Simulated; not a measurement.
# puckered SnTe bilayer, AB: dipole of the cell against applied field, fitted and tested on a withheld row

System: puckered SnTe bilayer, AB, 4 Sn and 4 Te in the cell. Cell as run: a = 4.484, b = 4.411, c = 26.986 Å, angles 90.0, 90.0, 90.0°, 8 atoms. From the study “Puckered SnTe bilayer (AB) in a perpendicular field”.

Method: plane-wave DFT, LDA, built-in PAW; response to a field along the normal, atoms held. The program's warnings: xc potential rough in thin density. Semilocal functionals give gaps that are too small, and excitons are not included. The field series itself is without spin-orbit coupling.

Computed values, one withheld:

```tsv
applied field (V/Å)	dipole of the cell (e·Å)
-0.2	-0.2528
-0.1	-0.1264
0	0.0000
0.1	0.1264
0.2	?
0.35	0.4426
```

Q: Fit the rows given and predict the dipole of the cell at applied field = 0.2 V/Å.

**Law.** In a weak field the induced dipole is proportional to the field, so the points should lie on a straight line whose intercept is the permanent dipole. In symbols, p = c0 + c1 F, with dipole of the cell in e·Å.

**Fit.** Least squares on 5 rows: the means are 0.03 for F and 0.03796 for the value; the sums about the means are Sxx = 0.178 and Sxy = 0.225056. So c1 = Sxy/Sxx = 1.26436 and c0 = 0.03796 − c1 × 0.03 = 2.9213e-5.

```tsv
applied field (V/Å)	computed	fit	computed − fit
-0.2	-0.2528	-0.25284	0.00004
-0.1	-0.1264	-0.12641	0.00001
0	0.0000	0.00003	-0.00003
0.1	0.1264	0.12647	-0.00007
0.35	0.4426	0.44256	0.00004
```

The slope, 1.26 e Å²/V, is the response of the cell; times 14.40 eV Å it is a polarisability volume α of 18.2 Å³. Over the cell's area of 19.78 Å², 4πα/A = 11.6 Å, which in a slab model is d (1 − 1/ε).

**Prediction.** At applied field = 0.2 V/Å the law predicts 0.25290 e·Å. The computed value is 0.2528 e·Å, 0.00010 below the prediction (under 0.1 % of it). The row lies between fitted rows, so this is an interpolation. The miss is 2.4 times the rms residual of the fit, 0.00004.

Wall times in the study that this comes from, which may hold more runs than are used here (LDA, SnTe, 8 atoms, k-mesh 10×10×1, cutoff 420 eV), all on 4 threads of Arm Neoverse V1, shared host:

| run | runs | wall time |
| --- | --- | --- |
| SCF, bands and DOS | 2 | 2.1 to 2.4 min each |
| SCF and bands | 4 | 2 to 2.1 min each |

[Logs are printed without paths, hosts, clocks, repeated set-up lines and the standing remarks that a program may print on its own settings, such as how far it seeks lower states.]

[Hosts, paths, dates, database ids (printed as entryN), source tags and the programs' standing remarks are cut or masked in the printed files.]

[Maps of the electrostatic potential energy from the program leave out the sawtooth potential of an applied field or a dipole correction, so their vacuum need not be flat; planar profiles and work functions include it.]
